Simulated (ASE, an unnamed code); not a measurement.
## Ag(111)/Be(0001) interface (62 atoms): a reference run and its variants

The cell holds 62 atoms: 14 Ag and 48 Be. Its edges and angles: a = 7.781 Å, b = 7.781 Å, c = 12.536 Å, α = 90.0°, β = 90.0°, γ = 60.0°. It derives from Ag and Be. Fcc Ag(111), 2 repeat layers, 7 surface cells, strained +1.81 and +1.81 %; hcp Be(0001), 2 layers, 12 cells, -1.75 and -1.75 %; outer planes 2.37 Å apart and 2.39 Å at the second interface of the periodic stack; not relaxed, displaced by a Gaussian of 0.02 Å. Regions: Ag, 14 atoms (14 Ag); Be, 48 atoms (48 Be).

Geometry: as built.

Reference run: Kohn-Sham DFT, PBE, PAW (set soft_2), plane waves (unnamed code), cutoff 420 eV, k-mesh 3×3×2, fermi-dirac smearing of 0.1 eV.

- r.m.s. force component: 0.2579 eV/Å
- pressure: -1.738 GPa
- spacing of highest filled and lowest empty level: 0.0877 eV
- SCF cycles: 9
- time: 63 s on 4 threads of Intel Xeon Platinum 8488C (Sapphire Rapids), shared host

Variants, in no order:
A. Γ point alone
B. cutoff 300 eV
C. support functions low
D. k-mesh 4×4×3

Q: Order the variants from the smallest to the largest r.m.s. change of the forces.

C, B, D, A.

```tsv
variant	Δ force, r.m.s. (meV/Å)	share of r.m.s. force (%)
C. support functions low	0.49	0.19
B. cutoff 300 eV	5.40	2.10
D. k-mesh 4×4×3	15.2	5.89
A. Γ point alone	128	49.6
```

[Logs are printed without paths, hosts, clocks, repeated set-up lines and the standing remarks that a program may print on its own settings, such as how far it seeks lower states.]

[Hosts, paths, dates, database ids (printed as entryN), source tags and the programs' standing remarks are cut or masked in the printed files.]
